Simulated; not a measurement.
# SnGe monolayer: optical mode 1 A1 against strain, fitted and tested on a withheld row

System: SnGe monolayer, 1 Ge and 1 Sn in the cell. From the study “SnGe monolayer under biaxial strain in the plane of the sheet”.

Method: DFT PBEsol, scalar-relativistic, plane waves, PAW; PAW set soft_1. Settings shared by all rows: cutoff 420 eV, 9×9×1 k-mesh, Gaussian occupations, smearing width 0.01 eV. At strain (%) 3, 4 and 5 the gap on the mesh is under 0.05 eV, where mesh and smearing no longer suit, so these members are left out. These are harmonic frequencies at zero temperature: anharmonic shifts, linewidths and thermal expansion are left out. Spin-orbit coupling is left out, which can matter for the heavy elements here. The starting cell was built on a prototype and not taken from a measurement. The PAW files were made for PBE; the program adapts parts of them to the functional of the run, but their partial waves stay those of PBE, an approximation that was not tested in this session. Only the zone centre was solved, so an instability at another wavevector cannot show here.

Optical modes are counted from below at rest and tracked from member to member by their patterns, and modes that stay within 0.3 cm⁻¹ of each other stand once; labels, where given, are those at rest; members with a gap under 0.05 eV are left out; the cell is clamped and the atoms are relaxed; all runs use 9×9×1 k points and Gaussian smearing of 0.01 eV.

Results; the value marked ? is withheld:

```tsv
strain (%)	optical mode 1 A1 (cm⁻¹)
-3	151.77
-2	148.08
-1	145.01
0	?
1	140.65
2	139.22
```

Q: Fit the rows given and predict the optical mode 1 A1 at strain = 0 %.

**Law.** A mode that keeps its pattern shifts smoothly with strain, linearly at first; a parabola holds the slope and its change. In symbols, ω = c0 + c1 x + c2 x², x in %, with optical mode 1 A1 in cm⁻¹.

**Fit.** Least squares on 5 rows gives c0 = 142.527, c1 = -2.2137 and c2 = 0.28698.

```tsv
strain (%)	computed	fit	computed − fit
-3	151.77	151.751	0.019
-2	148.08	148.102	-0.022
-1	145.01	145.028	-0.018
1	140.65	140.600	0.050
2	139.22	139.248	-0.028
```

At zero strain the mode shifts by -2.21 cm⁻¹, or -1.55 %, for each percent of strain.

**Prediction.** At strain = 0 % the law predicts 142.527 cm⁻¹. The computed value is 142.59 cm⁻¹, 0.063 above the prediction (under 0.1 % of it). The row lies between fitted rows, so this is an interpolation. The miss is 2.1 times the rms residual of the fit, 0.030.

Measured cost of this study's runs, whether or not they are used above (PBEsol, SnGe, 2 atoms, k-mesh 9×9×1, cutoff 420 eV), all on 4 threads of Arm Neoverse V1, shared host:

| run | runs | wall time |
| --- | --- | --- |
| cell relaxation | 2 | 11 to 16 s each |
| DFPT phonons | 6 | 25 to 32 s each |
| relaxation of atoms | 5 | 11 to 14 s each |

[Logs are printed without paths, hosts, clocks, repeated set-up lines and the standing remarks that a program may print on its own settings, such as how far it seeks lower states.]

[Hosts, paths, dates, database ids (printed as entryN), source tags and the programs' standing remarks are cut or masked in the printed files.]
